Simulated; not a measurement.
# CaSe(001) slab, 2 layers: relaxing the cell for a phonon run

Aim: bring CaSe(001) slab, 2 layers to small forces and stress, as phonons need.

Calculated with an electronic-structure code; DFT PBEsol, scalar-relativistic, plane waves, PAW; PAW set soft_1.

This is a report of a sequence of runs, with most program output left out.

**1. Set-up**

The cell holds 4 atoms: 2 Ca and 2 Se. Its edges and angles: a = 4.186 Å, b = 4.186 Å, c = 15.960 Å, α = 90.0°, β = 90.0°, γ = 90.0°. Vacuum lies along c.

Structure file:

```cif
data_structure
_symmetry_space_group_name_H-M 'P 1'
_symmetry_Int_Tables_number 1
_cell_length_a 4.1861
_cell_length_b 4.1861
_cell_length_c 15.9600
_cell_angle_alpha 90.000
_cell_angle_beta 90.000
_cell_angle_gamma 90.000
_cell_volume 279.67
loop_
_atom_site_label
_atom_site_type_symbol
_atom_site_fract_x
_atom_site_fract_y
_atom_site_fract_z
_atom_site_occupancy
Ca1 Ca 0.00000 0.00000 0.40727 1
Ca2 Ca 0.50000 0.50000 0.59273 1
Se3 Se 0.50000 0.50000 0.40727 1
Se4 Se 0.00000 0.00000 0.59273 1
```

**2. Probe on a coarse mesh**

A quick single point on a coarse mesh tells whether the cell has a gap and how far it is from rest, which sets the k mesh and smearing that follow.

The program solves this slab on a cell height of its own, 29.7 Å, in place of the one typed.

Contents of input.yaml:

```yaml
crystal:
  lattice:
    - [2.96, 2.96, 0.0]
    - [-2.96, 2.96, 0.0]
    - [0.0, 0.0, 15.96]
  atoms:
    - { symbol: Ca, position: [0.0, 0.0, 0.407268] }
    - { symbol: Ca, position: [0.5, 0.5, 0.592732] }
    - { symbol: Se, position: [0.5, 0.5, 0.407268] }
    - { symbol: Se, position: [0.0, 0.0, 0.592732] }
  periodic: [true, true, false]
kpoints:
  mp_grid: { grid: [4, 4, 1] }
hamiltonian:
  xc: pbesol
  pseudopotentials: { kind: paw, paw: { folder: soft_1 }, xc_functional: pbe }
scf:
  occupations: { method: gaussian, width: 0.1 }
output:
  forces: true
  stress: true
  eigenvalues: true
```

On the command line:

```bash
> dft run input.yaml --threads 4 --pin off --max-ram 16384MiB --backend cpu --events-out ev --progress --plain --runs-dir out
```

Run time: 2.1 s. Hardware: 4 threads of Arm Neoverse V2, shared host; peak memory 0.82 GiB; 7.8 s of CPU time.

A gap read on the k-mesh alone can miss the band edges.

Numbers from this step:

```
gap on the k-mesh  : 2.344 eV
direct gap on mesh : 2.344 eV
area per atom      : 4.381 Å²
```

The coarse mesh shows a gap of 2.34 eV.

**3. Relaxation**

Harmonic phonons are second derivatives at a point where the forces vanish, and they are wanted at zero stress, so atoms and cell are relaxed first.

The program solves this slab on a cell height of its own, 29.7 Å, in place of the one typed.

input.yaml, the sections that differ from step 2:

```yaml
kpoints:
  mp_grid: { grid: [6, 6, 1] }
scf:
  occupations: { method: gaussian, width: 0.02 }
output:
  forces: true
  stress: true
  eigenvalues: true
  write_density: true
  write_potential: true
  elf: true
  volumetric_format: npy
relax:
  adjacent_minimum: "off"
  f_tol: 0.005
  max_steps: 80
  cell: { stress_2d_tol: 0.02 }
# crystal, hamiltonian: as in step 2
```

Run time: 20 s. Hardware: 4 threads; peak memory 0.87 GiB.

Step by step:

| step | energy less that of the first step (eV) | largest force component (eV/Å) | volume (Å³) |
| --- | --- | --- | --- |
| 1 | 0.0000 | 0.5045 | 520.79 |
| 2 | -0.1237 | 0.2735 | 503.19 |
| 3 | -0.1568 | 0.0369 | 496.65 |
| 4 | -0.1602 | 0.0077 | 491.62 |
| 5 | -0.1602 | 0.0030 | 491.23 |
| 6* | -0.1601 | 0.0030 | 491.23 |

Relaxation steps marked * repeat the geometry before them on a plane-wave basis chosen anew for their cell, so energy and pressure can jump there.

The run keeps the 16 symmetry operations that it works with, so distortions that break them were not tested.

| cell as run | before | after | change |
| --- | --- | --- | --- |
| a (Å) | 4.186 | 4.066 | -2.9 % |
| b (Å) | 4.186 | 4.066 | -2.9 % |

The atoms that moved most (Å, along periodic axes as changes of fractional coordinates times the final cell, across vacuum about the mean position):

| atom | dx | dy | dz | length |
| --- | --- | --- | --- | --- |
| Ca2 | 0.000 | 0.000 | -0.123 | 0.123 |
| Ca1 | 0.000 | 0.000 | 0.123 | 0.123 |
| Se3 | 0.000 | 0.000 | -0.073 | 0.073 |
| Se4 | 0.000 | 0.000 | 0.073 | 0.073 |

Final coordinates:

```xyz
4
Lattice="2.8748 2.8748 0.0000 -2.8748 2.8748 0.0000 0.0000 0.0000 29.7200" Properties=species:S:1:pos:R:3
Ca    0.0000    0.0000    6.6230
Ca    0.0000    2.8748    9.3370
Se    0.0000    2.8748    6.4271
Se    0.0000    0.0000    9.5329
```

Numbers from this step:

```yaml
gap_on_the_k_mesh: 2.234 eV
direct_gap_on_mesh: 2.234 eV
area_per_atom: 4.132 Å²
```

Electrostatic potential energy in the ac plane at fractional y = 0.000, with atoms of Ca and Se within 0.2 Å of it. With pseudopotentials it is smooth inside the atoms' cores, unlike the true potential.

Ten even steps from '0' (-20 eV) to '9' (0 eV), each cell a mean:
```
99999999999999
99999999999999
99999999999999
99999999999999
99999999999999
99999999999999
99999999999999
99999999999999
99999999999999
99999999999999
99999999999999
99999999999999
99999999999999
99999999999999
99999999999999
54579999998644
64148999997325
55788999998765
00026899885100
44578999998654
99999999999999
99999999999999
99999999999999
99999999999999
```
Columns run along a (4.1 Å; values clipped at the 3rd and 97th percentile), rows up along c (29.7 Å). Atoms in or near the plane, at fractional coordinates: Ca at (0.00, 0.22), Se at (0.00, 0.32).

ELF in the ac plane at fractional y = 0.000, with atoms of Ca and Se within 0.2 Å of it. It is the smooth field of the valence electrons, not physical close to the nuclei.

Ten even steps from '0' (0.00) to '9' (0.83), each cell a mean:
```
00000000000000
00000000000000
00000000000000
00000000000000
00000000000000
00000000000000
00000000000000
00000000000000
00000000000000
00000000000000
00000000000000
00000000000000
00000000000000
00000000000000
44332000012344
88997511258998
46898621379975
55432100012345
99950011001699
44200000000134
00000000000000
00000000000000
00000000000000
00000000000000
```
Columns run along a (4.1 Å), rows up along c (29.7 Å). Atoms in or near the plane, at fractional coordinates: Ca at (0.00, 0.22), Se at (0.00, 0.32).

Valence density in the ac plane at fractional y = 0.000, with atoms of Ca and Se within 0.2 Å of it. It is the smooth field of the valence electrons, not physical close to the nuclei.

Ten steps, logarithmic in the rise over the least value, from '_' (0 e/Å³) to '@' (22 e/Å³), each cell a mean:
```
____________________________
____________________________
____________________________
____________________________
____________________________
____________________________
____________________________
____________________________
____________________________
____________________________
____________________________
____________________________
____________________________
____________________________
____________________________
++==::....__________....--++
@@%%==::....______..::::++%%
::::..________________....::
****==::____________..--++**
::::..__________________..::
____________________________
____________________________
____________________________
____________________________
```
Columns run along a (4.1 Å), rows up along c (29.7 Å). Atoms in or near the plane, at fractional coordinates: Ca at (0.00, 0.22), Se at (0.00, 0.32).

**4. Tight relaxation**

Phonons need a cell at rest on their own settings, so the relaxation is repeated with tight tolerances on forces and stress, using the mesh and the filling of the phonon run that follows.

input.yaml, the sections that differ from step 3:

```yaml
crystal:
  lattice:
    - [2.8747592736, 2.8747592736, 0.0]
    - [-2.8747592736, 2.8747592736, 0.0]
    - [0.0, 0.0, 29.72001088]
  atoms:
    - { symbol: Ca, position: [0.0, 0.0, 0.2228450239] }
    - { symbol: Ca, position: [0.5, 0.5, 0.3141668926] }
    - { symbol: Se, position: [0.5, 0.5, 0.2162562808] }
    - { symbol: Se, position: [0.0, 0.0, 0.3207556357] }
  periodic: [true, true, false]
kpoints:
  mp_grid: { grid: [8, 8, 1] }
scf:
  occupations: { method: fixed }
relax:
  adjacent_minimum: "off"
  f_tol: 0.001
  max_steps: 60
  cell: { stress_2d_tol: 0.002 }
# hamiltonian, output: as in step 3
```

It took 17 s on 4 threads; peak memory 0.94 GiB; 65 s of CPU time.

Little changed from the start: no atom moved by 0.005 Å and no cell edge by 0.1 %.

Numbers from this step:

```
gap on the k-mesh  : 2.235 eV
direct gap on mesh : 2.235 eV
```

Electrostatic potential energy in the ac plane at fractional y = 0.000, with atoms of Ca and Se within 0.2 Å of it. With pseudopotentials it is smooth inside the atoms' cores, unlike the true potential.

Values in eV, 24 rows by 14 columns, each cell a mean:
```
  0   0   0   0   0   0   0   0   0   0   0   0   0   0
  0   0   0   0   0   0   0   0   0   0   0   0   0   0
  0   0   0   0   0   0   0   0   0   0   0   0   0   0
  0   0   0   0   0   0   0   0   0   0   0   0   0   0
  0   0   0   0   0   0   0   0   0   0   0   0   0   0
  0   0   0   0   0   0   0   0   0   0   0   0   0   0
  0   0   0   0   0   0   0   0   0   0   0   0   0   0
  0   0   0   0   0   0   0   0   0   0   0   0   0   0
  0   0   0   0   0   0   0   0   0   0   0   0   0   0
  0   0   0   0   0   0   0   0   0   0   0   0   0   0
  0   0   0   0   0   0   0   0   0   0   0   0   0   0
  0   0   0   0   0   0   0   0   0   0   0   0   0   0
  0   0   0   0   0   0   0   0   0   0   0   0   0   0
  0   0   0   0   0   0   0   0   0   0   0   0   0   0
  0   0   0   0   0   0   0   0   0   0   0   0   0   0
-10 -10  -9  -5  -1   0   0   0   0  -1  -2  -6 -10 -10
 -7 -10 -17 -11  -3  -1  -1  -1  -1  -2  -5 -13 -15  -9
-10  -9  -6  -4  -2  -1  -1  -1  -1  -1  -2  -4  -7  -9
-20 -20 -19 -14  -6  -3  -1  -1  -2  -4  -9 -17 -20 -20
-12 -11  -8  -5  -3  -1  -1   0  -1  -2  -4  -6 -10 -11
 -1  -1  -1  -1   0   0   0   0   0   0  -1  -1  -1  -1
  0   0   0   0   0   0   0   0   0   0   0   0   0   0
  0   0   0   0   0   0   0   0   0   0   0   0   0   0
  0   0   0   0   0   0   0   0   0   0   0   0   0   0
```
Columns run along a (4.1 Å; values clipped at the 3rd and 97th percentile), rows up along c (29.7 Å). Atoms in or near the plane, at fractional coordinates: Ca at (0.00, 0.22), Se at (0.00, 0.32).

ELF in the ac plane at fractional y = 0.000, with atoms of Ca and Se within 0.2 Å of it. It is the smooth field of the valence electrons, not physical close to the nuclei.

Values, 24 rows by 14 columns, each cell a mean:
```
0.00 0.00 0.00 0.00 0.00 0.00 0.00 0.00 0.00 0.00 0.00 0.00 0.00 0.00
0.00 0.00 0.00 0.00 0.00 0.00 0.00 0.00 0.00 0.00 0.00 0.00 0.00 0.00
0.00 0.00 0.00 0.00 0.00 0.00 0.00 0.00 0.00 0.00 0.00 0.00 0.00 0.00
0.00 0.00 0.00 0.00 0.00 0.00 0.00 0.00 0.00 0.00 0.00 0.00 0.00 0.00
0.00 0.00 0.00 0.00 0.00 0.00 0.00 0.00 0.00 0.00 0.00 0.00 0.00 0.00
0.00 0.00 0.00 0.00 0.00 0.00 0.00 0.00 0.00 0.00 0.00 0.00 0.00 0.00
0.00 0.00 0.00 0.00 0.00 0.00 0.00 0.00 0.00 0.00 0.00 0.00 0.00 0.00
0.00 0.00 0.00 0.00 0.00 0.00 0.00 0.00 0.00 0.00 0.00 0.00 0.00 0.00
0.00 0.00 0.00 0.00 0.00 0.00 0.00 0.00 0.00 0.00 0.00 0.00 0.00 0.00
0.00 0.00 0.00 0.00 0.00 0.00 0.00 0.00 0.00 0.00 0.00 0.00 0.00 0.00
0.00 0.00 0.00 0.00 0.00 0.00 0.00 0.00 0.00 0.00 0.00 0.00 0.00 0.00
0.00 0.00 0.00 0.00 0.00 0.00 0.00 0.00 0.00 0.00 0.00 0.00 0.00 0.00
0.00 0.00 0.00 0.00 0.00 0.00 0.00 0.00 0.00 0.00 0.00 0.00 0.00 0.00
0.03 0.03 0.02 0.02 0.01 0.00 0.00 0.00 0.00 0.00 0.01 0.02 0.03 0.03
0.38 0.37 0.33 0.28 0.17 0.08 0.02 0.02 0.04 0.10 0.22 0.29 0.35 0.37
0.68 0.72 0.77 0.75 0.65 0.43 0.14 0.08 0.23 0.50 0.71 0.76 0.76 0.71
0.38 0.51 0.74 0.78 0.72 0.52 0.18 0.11 0.30 0.58 0.76 0.78 0.66 0.46
0.49 0.46 0.37 0.29 0.20 0.12 0.07 0.06 0.08 0.14 0.24 0.31 0.41 0.47
0.81 0.83 0.76 0.42 0.05 0.04 0.09 0.10 0.07 0.04 0.14 0.54 0.82 0.83
0.41 0.36 0.19 0.06 0.03 0.04 0.07 0.07 0.06 0.04 0.03 0.09 0.27 0.38
0.00 0.00 0.00 0.01 0.01 0.01 0.01 0.01 0.01 0.01 0.01 0.00 0.00 0.00
0.00 0.00 0.00 0.00 0.00 0.00 0.00 0.00 0.00 0.00 0.00 0.00 0.00 0.00
0.00 0.00 0.00 0.00 0.00 0.00 0.00 0.00 0.00 0.00 0.00 0.00 0.00 0.00
0.00 0.00 0.00 0.00 0.00 0.00 0.00 0.00 0.00 0.00 0.00 0.00 0.00 0.00
```
Columns run along a (4.1 Å), rows up along c (29.7 Å). Atoms in or near the plane, at fractional coordinates: Ca at (0.00, 0.22), Se at (0.00, 0.32).

Valence density in the ac plane at fractional y = 0.000, with atoms of Ca and Se within 0.2 Å of it. It is the smooth field of the valence electrons, not physical close to the nuclei.

Values in e/Å³, 24 rows by 14 columns, each cell a mean:
```
 0  0  0  0  0  0  0  0  0  0  0  0  0  0
 0  0  0  0  0  0  0  0  0  0  0  0  0  0
 0  0  0  0  0  0  0  0  0  0  0  0  0  0
 0  0  0  0  0  0  0  0  0  0  0  0  0  0
 0  0  0  0  0  0  0  0  0  0  0  0  0  0
 0  0  0  0  0  0  0  0  0  0  0  0  0  0
 0  0  0  0  0  0  0  0  0  0  0  0  0  0
 0  0  0  0  0  0  0  0  0  0  0  0  0  0
 0  0  0  0  0  0  0  0  0  0  0  0  0  0
 0  0  0  0  0  0  0  0  0  0  0  0  0  0
 0  0  0  0  0  0  0  0  0  0  0  0  0  0
 0  0  0  0  0  0  0  0  0  0  0  0  0  0
 0  0  0  0  0  0  0  0  0  0  0  0  0  0
 0  0  0  0  0  0  0  0  0  0  0  0  0  0
 0  0  0  0  0  0  0  0  0  0  0  0  0  0
 3  2  1  0  0  0  0  0  0  0  0  0  1  2
22  9  1  1  0  0  0  0  0  0  0  1  3 13
 0  0  0  0  0  0  0  0  0  0  0  0  0  0
 5  4  2  0  0  0  0  0  0  0  0  1  3  4
 1  0  0  0  0  0  0  0  0  0  0  0  0  1
 0  0  0  0  0  0  0  0  0  0  0  0  0  0
 0  0  0  0  0  0  0  0  0  0  0  0  0  0
 0  0  0  0  0  0  0  0  0  0  0  0  0  0
 0  0  0  0  0  0  0  0  0  0  0  0  0  0
```
Columns run along a (4.1 Å), rows up along c (29.7 Å). Atoms in or near the plane, at fractional coordinates: Ca at (0.00, 0.22), Se at (0.00, 0.32).

The largest force component left is 0.044 meV/Å, within the tolerances set.

**5. Outcome**

| Item | Value |
| --- | --- |
| space group after relaxation (within 0.01 Å) | P4/nmm |
| lattice constant a | 4.065 Å |
| lattice constant b | 4.065 Å |
| area per atom | 4.13 Å² |
| gap on the k-mesh | 2.23 eV |

What this shows: The largest force component left is 0.044 meV/Å, within the tolerances set. The relaxation keeps the symmetry of its start, so it says nothing on stability against lower symmetry. The PAW files were made for PBE and serve the other functionals too. The starting cell was built on a prototype and not taken from a measurement.

[Logs are printed without paths, hosts, clocks, repeated set-up lines and the standing remarks that a program may print on its own settings, such as how far it seeks lower states.]

[Hosts, paths, dates, database ids (printed as entryN), source tags and the programs' standing remarks are cut or masked in the printed files.]
